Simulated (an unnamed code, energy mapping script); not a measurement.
# VSe2 monolayer: J from the energies of magnetic orders, part 2 of 3

Aim: the exchange couplings of VSe2 monolayer from the energies of a few collinear orders, and the ordering temperature that they give.

PBE with U = 0.64 eV on V d, ortho-atomic projectors; plane waves, U on orthogonalised atomic orbitals unless named otherwise, collinear spin, no spin–orbit coupling.

So far. Step 4 (Parallel start in cell A (6 atoms)): The run ends ferromagnetic.

## (5) Run 2 (compensated +−; cell A, 6 atoms)

This order reverses 4 of the 6 neighbours at 3.35 Å, 4 of the 6 neighbours at 5.81 Å and 0 of the 6 neighbours at 6.71 Å, counted for an average magnetic atom.

input.yaml

```yaml
crystal:
  lattice:
    - [3.354999867, 0.0, 0.0]
    - [-3.354999868, 5.81103023, 0.0]
    - [0.0, 0.0, 18.067]
  atoms:
    - { symbol: V, position: [0.0, 0.0, 0.5], spin: 2.0 }
    - { symbol: V, position: [0.0, 0.5, 0.5], spin: -2.0 }
    - { symbol: Se, position: [0.666666667, 0.166666666, 0.584879] }
    - { symbol: Se, position: [0.666666667, 0.666666667, 0.584879] }
    - { symbol: Se, position: [0.333333333, 0.333333334, 0.415121] }
    - { symbol: Se, position: [0.333333333, 0.833333333, 0.415121] }
magnetization:
  spin_polarized: true
kpoints:
  mp_grid: { grid: [12, 6, 1] }
hamiltonian:
  xc: pbe
  hubbard:
    sites:
      - { species: V, l: d, u_eff: 0.64 }
      - { site: 0, l: d, u_eff: 0.64, starting_ns: [{ spin: up, occupation_matrix: v1_major }, { spin: down, occupation_matrix: v1_minor }] }
      - { site: 1, l: d, u_eff: 0.64, starting_ns: [{ spin: up, occupation_matrix: v1_minor }, { spin: down, occupation_matrix: v1_major }] }
    projectors: ortho-atomic
    occupation_matrices:
      v1_major:
        matrix:
          - [0.523, 0.0, 0.0, 0.0, 0.0]
          - [0.0, 0.531, 0.0, 0.0, 0.053]
          - [0.0, 0.0, 0.531, 0.053, 0.0]
          - [0.0, 0.0, 0.053, 0.451, 0.0]
          - [0.0, 0.053, 0.0, 0.0, 0.451]
      v1_minor:
        matrix:
          - [0.164, 0.0, 0.0, 0.0, 0.0]
          - [0.0, 0.354, 0.0, 0.0, -0.08]
          - [0.0, 0.0, 0.354, -0.08, 0.0]
          - [0.0, 0.0, -0.08, 0.254, 0.0]
          - [0.0, -0.08, 0.0, 0.0, 0.254]
scf:
  occupations: { method: fermi_dirac, width: 0.05 }
output:
  eigenvalues: true
  write_density: true
  write_potential: true
  elf: true
  volumetric_format: npy
```

On the command line:

```
dft run input.yaml --threads 4 --pin off --max-ram 8192MiB --backend cpu --events-out ev --progress --plain --runs-dir out
```

Numbers of over 12 decimals in the logs are rounded to 6 here.

Log:

```text
[...]
Crystal: 6 atoms, lattice volume = 352.234 Å³
Basis set: ecut = 420 eV, 6929 PW (Γ)
Bands: 57, of which v1, the nominal top of the filled ones, is band 45 counted from 1 (44 counted from 0)
Symmetry: 4 space group operations
[...]
k-points: 25 of 72
[...]
Starting moments: Σ|m| = 4 μB on 2 of 6 sites
Starting magnetic order: antiferromagnet; a translation exchanges its spin sublattices: spin-degenerate at every k-point
[...]
the translation (0, 0.5, 0) carries every atom to within crystal.symmetry.tolerance of an atom of its element with the starting moment reversed, but both spin channels are solved: the dense FFT box has an odd point count along it
SCF iter   1: F=—  HF=-27704.071113 eV  |F-HF|=—  |Δ(HF+E_count)|=         —  Δρ=2.07e-2 (↑2.07e-2 ↓2.07e-2)  dr2=3.15e0  dr2_m=1.12e0  M=-0.000 μB ∫|m|=2.893 μB  β_m=0.30  ethr=3.10e-3  ⟨swp⟩=8.1  Hψ=11591  notcnv=0  defer=28
[...]
SCF iter  26: F=-27703.815027 eV  HF=-27703.815027 eV  |F-HF|=1.98e-8  |Δ(HF+E_count)|=   3.54e-9  Δρ=1.94e-6 (↑7.56e-7 ↓1.94e-6)  dr2=2.35e-8  dr2_m=3.96e-9  M=-0.000 μB ∫|m|=2.367 μB  ethr=8.91e-11  ⟨swp⟩=1.0  Hψ=6412  notcnv=0
SCF 1 converged in 26 iterations: F = -27703.815027 eV  dr2 = 2.35e-8
[...]
SCF converged after 26 iterations
Magnetization: -0.0001 μB (45.0000 up, 45.0000 down)
Absolute magnetization: 2.3606 μB (∫|ρ↑−ρ↓|, with the PAW one-centre terms)
[...]
Per-site moments (μB) at R_I (Å): [(0.921630, 1.019105), (-0.921707, 1.019105), (-0.025857, 1.019105), (0.025866, 1.019105), (0.025866, 1.019105), (-0.025857, 1.019105)]
Free energy (F): -27703.815027 eV
[...]
Internal energy: -27703.784467 eV  (E = F + TS)
E sigma→0 (E₀):  -27703.799747 eV
Entropy (-TS):   -0.030560 eV (-5.093 meV/atom)
Fermi energy:    0.233341 eV
[...]
--- Specified on-site occupations, and those of the state reported ---
  electrons in the specified blocks: 7.7340 specified, 7.7403 found
[...]
--- Band table (eV; the first three rows and the last of 50) ---
  k-point 0 ↑: bands = [... 41 lower, -0.7549, -0.5110, 0.0332, 0.2089, 0.6973, 1.1023, 1.1166, 1.4867, ... 8 higher]
  k-point 1 ↑: bands = [... 41 lower, -0.7916, -0.5447, -0.1657, -0.1180, 0.6801, 0.9842, 1.0867, 1.6560, ... 8 higher]
  k-point 2 ↑: bands = [... 41 lower, -0.9469, -0.8961, -0.3711, -0.3700, 0.6378, 0.9253, 1.1116, 1.9014, ... 8 higher]
  k-point 24 ↓: bands = [... 41 lower, -2.5671, -1.8940, -1.8179, 0.2635, 0.7500, 0.9841, 1.6088, 1.7209, ... 8 higher]
Occupation matrices written to <dir>
```

It took 31 s on 4 threads of Arm Neoverse V2, shared host; peak memory 1.7 GiB; 2 min of CPU time.

Spin moment in the sphere by atom:

```tsv
atom	spin moment in the sphere (μB)
V1	0.922
V2	-0.922
Se3	-0.026
Se4	0.026
Se5	0.026
Se6	-0.026
```

The run ends antiferromagnetic, 29.05 meV a magnetic atom above the parallel order of its cell (energies taken at zero occupation width, not the printed F).

Spin density in the cb plane at fractional x = 0.000, with atoms of V within 0.2 Å of it.

Values in units of 1e-1 e/Å³, 9 rows by 16 columns, each cell a mean:
```
 0.0  0.0  0.0  0.0  0.0  0.0  0.0  1.9  2.8  0.1  0.0  0.0  0.0  0.0  0.0  0.0
 0.0  0.0  0.0  0.0  0.0  0.0  0.0  0.2  0.2  0.0  0.0  0.0  0.0  0.0  0.0  0.0
 0.0  0.0  0.0  0.0  0.0  0.0  0.0 -0.1 -0.2  0.0  0.0  0.0  0.0  0.0  0.0  0.0
 0.0  0.0  0.0  0.0  0.0  0.0  0.0 -1.1 -1.8 -0.1  0.0  0.0  0.0  0.0  0.0  0.0
 0.0  0.0  0.0  0.0  0.0  0.0 -0.1 -3.3 -5.0 -0.1  0.0  0.0  0.0  0.0  0.0  0.0
 0.0  0.0  0.0  0.0  0.0  0.0  0.0 -0.7 -0.9  0.0  0.0  0.0  0.0  0.0  0.0  0.0
 0.0  0.0  0.0  0.0  0.0  0.0  0.1  0.0  0.0  0.0  0.0  0.0  0.0  0.0  0.0  0.0
 0.0  0.0  0.0  0.0  0.0  0.0  0.0  0.3  0.6  0.0  0.0  0.0  0.0  0.0  0.0  0.0
 0.0  0.0  0.0  0.0  0.0  0.0  0.0  2.8  4.2  0.1  0.0  0.0  0.0  0.0  0.0  0.0
```
Columns run along c (18.1 Å), rows up along b (6.7 Å). Atoms in or near the plane, at fractional coordinates: V at (0.50, 0.00), V at (0.50, 0.50).

ELF in the cb plane at fractional x = 0.000, with atoms of V within 0.2 Å of it. It is the smooth field of the valence electrons, not physical close to the nuclei.

Ten even steps from '0' (0.00) to '9' (0.74), each cell a mean:
```
00000000000000000121499722210000000000000000
00000000000000013565245336642100000000000000
00000000000000257998521379986310000000000000
00000000000001479999843699999620000000000000
00000000000001379999732589998520000000000000
00000000000000135787422268864200000000000000
00000000000000001343378524421000000000000000
00000000000000000121599821100000000000000000
00000000000000000121499722210000000000000000
00000000000000013565245336642100000000000000
00000000000000257998521379986310000000000000
00000000000001479999843699999620000000000000
00000000000001379999732589998520000000000000
00000000000000135787422268864200000000000000
00000000000000001343378524421000000000000000
00000000000000000121599821100000000000000000
```
Columns run along c (18.1 Å), rows up along b (6.7 Å). Atoms in or near the plane, at fractional coordinates: V at (0.50, 0.00), V at (0.50, 0.50).

## (6) Parallel start in cell B (9 atoms)

A new cell needs its own zero of energy.

input.yaml

```yaml
crystal:
  lattice:
    - [3.354999867, 0.0, 0.0]
    - [-5.032499802, 8.716545345, 0.0]
    - [0.0, 0.0, 18.067]
  atoms:
    - { symbol: V, position: [0.0, 0.0, 0.5], spin: 2.0 }
    - { symbol: V, position: [0.0, 0.333333333, 0.5], spin: 2.0 }
    - { symbol: V, position: [0.0, 0.666666667, 0.5], spin: 2.0 }
    - { symbol: Se, position: [0.666666667, 0.111111111, 0.584879] }
    - { symbol: Se, position: [0.666666667, 0.444444444, 0.584879] }
    - { symbol: Se, position: [0.666666667, 0.777777778, 0.584879] }
    - { symbol: Se, position: [0.333333333, 0.222222222, 0.415121] }
    - { symbol: Se, position: [0.333333333, 0.555555556, 0.415121] }
    - { symbol: Se, position: [0.333333333, 0.888888889, 0.415121] }
magnetization:
  spin_polarized: true
kpoints:
  mp_grid: { grid: [12, 4, 1] }
hamiltonian:
  xc: pbe
  hubbard:
    sites:
      - { species: V, l: d, u_eff: 0.64 }
      - { site: 0, l: d, u_eff: 0.64, starting_ns: [{ spin: up, occupation_matrix: v1_major }, { spin: down, occupation_matrix: v1_minor }] }
      - { site: 1, l: d, u_eff: 0.64, starting_ns: [{ spin: up, occupation_matrix: v1_major }, { spin: down, occupation_matrix: v1_minor }] }
      - { site: 2, l: d, u_eff: 0.64, starting_ns: [{ spin: up, occupation_matrix: v1_major }, { spin: down, occupation_matrix: v1_minor }] }
    projectors: ortho-atomic
    occupation_matrices:
      v1_major:
        matrix:
          - [0.523, 0.0, 0.0, 0.0, 0.0]
          - [0.0, 0.531, 0.0, 0.0, 0.053]
          - [0.0, 0.0, 0.531, 0.053, 0.0]
          - [0.0, 0.0, 0.053, 0.451, 0.0]
          - [0.0, 0.053, 0.0, 0.0, 0.451]
      v1_minor:
        matrix:
          - [0.164, 0.0, 0.0, 0.0, 0.0]
          - [0.0, 0.354, 0.0, 0.0, -0.08]
          - [0.0, 0.0, 0.354, -0.08, 0.0]
          - [0.0, 0.0, -0.08, 0.254, 0.0]
          - [0.0, -0.08, 0.0, 0.0, 0.254]
scf:
  occupations: { method: fermi_dirac, width: 0.05 }
output:
  eigenvalues: true
```

Log:

```text
[...]
Crystal: 9 atoms, lattice volume = 528.352 Å³
Basis set: ecut = 420 eV, 10377 PW (Γ)
Bands: 85, of which v1, the nominal top of the filled ones, is band 68 counted from 1 (67 counted from 0)
Symmetry: 12 space group operations
[...]
k-points: 17 of 48
[...]
Starting moments: Σ|m| = 6 μB on 3 of 9 sites
[...]
k-point 1 ↑: bands = [... 64 lower, -0.7257, -0.6057, -0.4902, -0.4568, -0.1034, 0.6675, 0.9329, 1.0112, ... 13 higher]
  k-point 2 ↑: bands = [... 64 lower, -0.7827, -0.7642, -0.7125, -0.2356, -0.2356, 0.5664, 0.9273, 0.9273, ... 13 higher]
  k-point 16 ↓: bands = [... 64 lower, -1.3519, -1.3519, 0.6308, 0.6308, 1.4571, 1.6473, 1.7671, 1.7671, ... 13 higher]
Occupation matrices written to <dir>
[key lines of the parts left out:]
SCF converged after 21 iterations
Magnetization: 2.7084 μB (68.8542 up, 66.1458 down)
Free energy (F): -41555.800706 eV
Fermi energy:    0.410298 eV
```

The job ended after 41 s (4 threads; peak memory 2.2 GiB).

The run ends ferromagnetic. For each magnetic atom its energy differs from the parallel run of the first cell by 0.00 meV, an error that one common reference would have brought in.

## (7) Uncompensated ++− start in cell B (9 atoms)

This order reverses 2.67 of the 6 neighbours at 3.35 Å, 4 of the 6 neighbours at 5.81 Å and 2.67 of the 6 neighbours at 6.71 Å, counted for an average magnetic atom.

input.yaml: that of step 6 with these lines changed.

```diff
@@ -8,3 +8,3 @@
     - { symbol: V, position: [0.0, 0.333333333, 0.5], spin: 2.0 }
-    - { symbol: V, position: [0.0, 0.666666667, 0.5], spin: 2.0 }
+    - { symbol: V, position: [0.0, 0.666666667, 0.5], spin: -2.0 }
     - { symbol: Se, position: [0.666666667, 0.111111111, 0.584879] }
@@ -26,3 +26,3 @@
       - { site: 1, l: d, u_eff: 0.64, starting_ns: [{ spin: up, occupation_matrix: v1_major }, { spin: down, occupation_matrix: v1_minor }] }
-      - { site: 2, l: d, u_eff: 0.64, starting_ns: [{ spin: up, occupation_matrix: v1_major }, { spin: down, occupation_matrix: v1_minor }] }
+      - { site: 2, l: d, u_eff: 0.64, starting_ns: [{ spin: up, occupation_matrix: v1_minor }, { spin: down, occupation_matrix: v1_major }] }
     projectors: ortho-atomic
```

Log:

```text
[...]
Crystal: 9 atoms, lattice volume = 528.352 Å³
Basis set: ecut = 420 eV, 10377 PW (Γ)
Bands: 85, of which v1, the nominal top of the filled ones, is band 68 counted from 1 (67 counted from 0)
Symmetry: 4 space group operations
[...]
k-points: 17 of 48
[...]
Starting moments: Σ|m| = 6 μB on 3 of 9 sites
[...]
k-point 1 ↑: bands = [... 64 lower, -0.6283, -0.4703, -0.1742, -0.1648, 0.6344, 0.9035, 0.9509, 1.0009, ... 13 higher]
  k-point 2 ↑: bands = [... 64 lower, -0.7455, -0.6072, -0.3861, -0.2040, 0.6659, 0.8920, 0.9037, 0.9646, ... 13 higher]
  k-point 16 ↓: bands = [... 64 lower, -1.4198, -1.3894, -0.0094, 0.2203, 0.8700, 1.2020, 1.2456, 1.7102, ... 13 higher]
Occupation matrices written to <dir>
[key lines of the parts left out:]
SCF converged after 27 iterations
Magnetization: 0.8270 μB (67.9135 up, 67.0865 down)
Free energy (F): -41555.728491 eV
Fermi energy:    0.270097 eV
```

Elapsed: 43 s, on 4 threads; peak memory 2.2 GiB; 2.8 min of CPU time.

The run ends ferrimagnetic, 27.30 meV a magnetic atom above the parallel order of its cell (energies taken at zero occupation width, not the printed F).

## (8) Run 5 (parallel; cell C, 9 atoms)

The parallel order again, as the reference for this cell.

This run holds the same structure in another cell (a 3.355 → 5.811 Å, γ 120.0 → 30.0°).

input.yaml

```yaml
crystal:
  lattice:
    - [-1.0e-09, 5.81103023, 0.0]
    - [-5.032499802, 8.716545345, 0.0]
    - [0.0, 0.0, 18.067]
  atoms:
    - { symbol: V, position: [0.0, 0.0, 0.5], spin: 2.0 }
    - { symbol: V, position: [0.0, 0.333333333, 0.5], spin: 2.0 }
    - { symbol: V, position: [0.0, 0.666666667, 0.5], spin: 2.0 }
    - { symbol: Se, position: [0.666666667, 0.666666666, 0.584879] }
    - { symbol: Se, position: [0.666666667, 0.0, 0.584879] }
    - { symbol: Se, position: [0.666666667, 0.333333333, 0.584879] }
    - { symbol: Se, position: [0.333333333, 0.0, 0.415121] }
    - { symbol: Se, position: [0.333333333, 0.333333334, 0.415121] }
    - { symbol: Se, position: [0.333333333, 0.666666667, 0.415121] }
magnetization:
  spin_polarized: true
kpoints:
  mp_grid: { grid: [11, 11, 1] }
hamiltonian:
  xc: pbe
  hubbard:
    sites:
      - { species: V, l: d, u_eff: 0.64 }
      - { site: 0, l: d, u_eff: 0.64, starting_ns: [{ spin: up, occupation_matrix: v1_major }, { spin: down, occupation_matrix: v1_minor }] }
      - { site: 1, l: d, u_eff: 0.64, starting_ns: [{ spin: up, occupation_matrix: v1_major }, { spin: down, occupation_matrix: v1_minor }] }
      - { site: 2, l: d, u_eff: 0.64, starting_ns: [{ spin: up, occupation_matrix: v1_major }, { spin: down, occupation_matrix: v1_minor }] }
    projectors: ortho-atomic
    occupation_matrices:
      v1_major:
        matrix:
          - [0.523, 0.0, 0.0, 0.0, 0.0]
          - [0.0, 0.531, 0.0, 0.0, 0.053]
          - [0.0, 0.0, 0.531, 0.053, 0.0]
          - [0.0, 0.0, 0.053, 0.451, 0.0]
          - [0.0, 0.053, 0.0, 0.0, 0.451]
      v1_minor:
        matrix:
          - [0.164, 0.0, 0.0, 0.0, 0.0]
          - [0.0, 0.354, 0.0, 0.0, -0.08]
          - [0.0, 0.0, 0.354, -0.08, 0.0]
          - [0.0, 0.0, -0.08, 0.254, 0.0]
          - [0.0, -0.08, 0.0, 0.0, 0.254]
scf:
  occupations: { method: fermi_dirac, width: 0.05 }
output:
  eigenvalues: true
```

Log:

```text
[...]
Crystal: 9 atoms, lattice volume = 528.352 Å³
Basis set: ecut = 420 eV, 10321 PW (Γ)
Bands: 85, of which v1, the nominal top of the filled ones, is band 68 counted from 1 (67 counted from 0)
Symmetry: 36 space group operations
[...]
k-points: 16 of 121
[...]
Starting moments: Σ|m| = 6 μB on 3 of 9 sites
[...]
k-point 0 ↑: bands = [... 64 lower, -0.3432, -0.3432, -0.0166, 0.4660, 0.4660, 0.7298, 0.7298, 0.7298, ... 13 higher]
  k-point 1 ↑: bands = [... 64 lower, -0.4245, -0.4216, -0.0637, 0.4177, 0.4449, 0.7137, 0.7431, 0.7500, ... 13 higher]
  k-point 2 ↑: bands = [... 64 lower, -0.7611, -0.6093, -0.1350, 0.2789, 0.3959, 0.7176, 0.7375, 0.7915, ... 13 higher]
  k-point 15 ↓: bands = [... 64 lower, -0.7556, -0.7291, 0.3830, 0.5272, 0.5272, 1.8351, 1.8543, 1.8543, ... 13 higher]
Occupation matrices written to <dir>
[key lines of the parts left out:]
SCF converged after 19 iterations
Magnetization: 2.7790 μB (68.8895 up, 66.1105 down)
Free energy (F): -41555.795991 eV
Fermi energy:    0.420958 eV
```

The job ended after 32 s (4 threads; peak memory 2.2 GiB; 2.1 min of CPU time).

The run ends ferromagnetic. For each magnetic atom its energy differs from the parallel run of the first cell by 1.78 meV, an error that one common reference would have brought in.

## (9) Run 6 (uncompensated ++−; cell C, 9 atoms)

This order reverses 4 of the 6 neighbours at 3.35 Å, 0 of the 6 neighbours at 5.81 Å and 4 of the 6 neighbours at 6.71 Å, counted for an average magnetic atom.

input.yaml: that of step 8 with these lines changed.

```diff
@@ -8,3 +8,3 @@
     - { symbol: V, position: [0.0, 0.333333333, 0.5], spin: 2.0 }
-    - { symbol: V, position: [0.0, 0.666666667, 0.5], spin: 2.0 }
+    - { symbol: V, position: [0.0, 0.666666667, 0.5], spin: -2.0 }
     - { symbol: Se, position: [0.666666667, 0.666666666, 0.584879] }
@@ -26,3 +26,3 @@
       - { site: 1, l: d, u_eff: 0.64, starting_ns: [{ spin: up, occupation_matrix: v1_major }, { spin: down, occupation_matrix: v1_minor }] }
-      - { site: 2, l: d, u_eff: 0.64, starting_ns: [{ spin: up, occupation_matrix: v1_major }, { spin: down, occupation_matrix: v1_minor }] }
+      - { site: 2, l: d, u_eff: 0.64, starting_ns: [{ spin: up, occupation_matrix: v1_minor }, { spin: down, occupation_matrix: v1_major }] }
     projectors: ortho-atomic
```

Log:

```text
[...]
Crystal: 9 atoms, lattice volume = 528.352 Å³
Basis set: ecut = 420 eV, 10321 PW (Γ)
Bands: 85, of which v1, the nominal top of the filled ones, is band 68 counted from 1 (67 counted from 0)
Symmetry: 12 space group operations
[...]
k-points: 16 of 121
[...]
Starting moments: Σ|m| = 6 μB on 3 of 9 sites
[...]
k-point 0 ↑: bands = [... 64 lower, -0.0879, -0.0879, 0.2391, 0.6177, 0.7559, 0.7559, 1.1273, 1.1273, ... 13 higher]
  k-point 1 ↑: bands = [... 64 lower, -0.1878, -0.1770, 0.1859, 0.6121, 0.7083, 0.7576, 1.0319, 1.1431, ... 13 higher]
  k-point 2 ↑: bands = [... 64 lower, -0.5862, -0.4017, 0.1099, 0.4970, 0.6547, 0.7558, 0.9601, 1.1456, ... 13 higher]
  k-point 15 ↓: bands = [... 64 lower, -0.8764, -0.7127, -0.1467, 0.0668, 0.1178, 1.2924, 1.4288, 1.5830, ... 13 higher]
Occupation matrices written to <dir>
[key lines of the parts left out:]
SCF converged after 29 iterations
Magnetization: 0.8248 μB (67.9124 up, 67.0876 down)
Free energy (F): -41555.745079 eV
Fermi energy:    0.276584 eV
```

Wall time 43 s (4 threads); peak memory 2.3 GiB.

The run ends ferrimagnetic, 20.08 meV a magnetic atom above the parallel order of its cell (energies taken at zero occupation width, not the printed F).

[end of part 2 of 3]

[Logs and program files are shortened in this print: banners, set-up blocks, solver, clock and traceback lines can be left out without a mark of their own.]

[Logs are printed without paths, hosts, clocks, repeated set-up lines and the standing remarks that a program may print on its own settings, such as how far it seeks lower states.]

[Hosts, paths, dates, database ids (printed as entryN), source tags and the programs' standing remarks are cut or masked in the printed files.]

[Where a cell is said to come from a database of computed structures, the database is the Materials Project.]
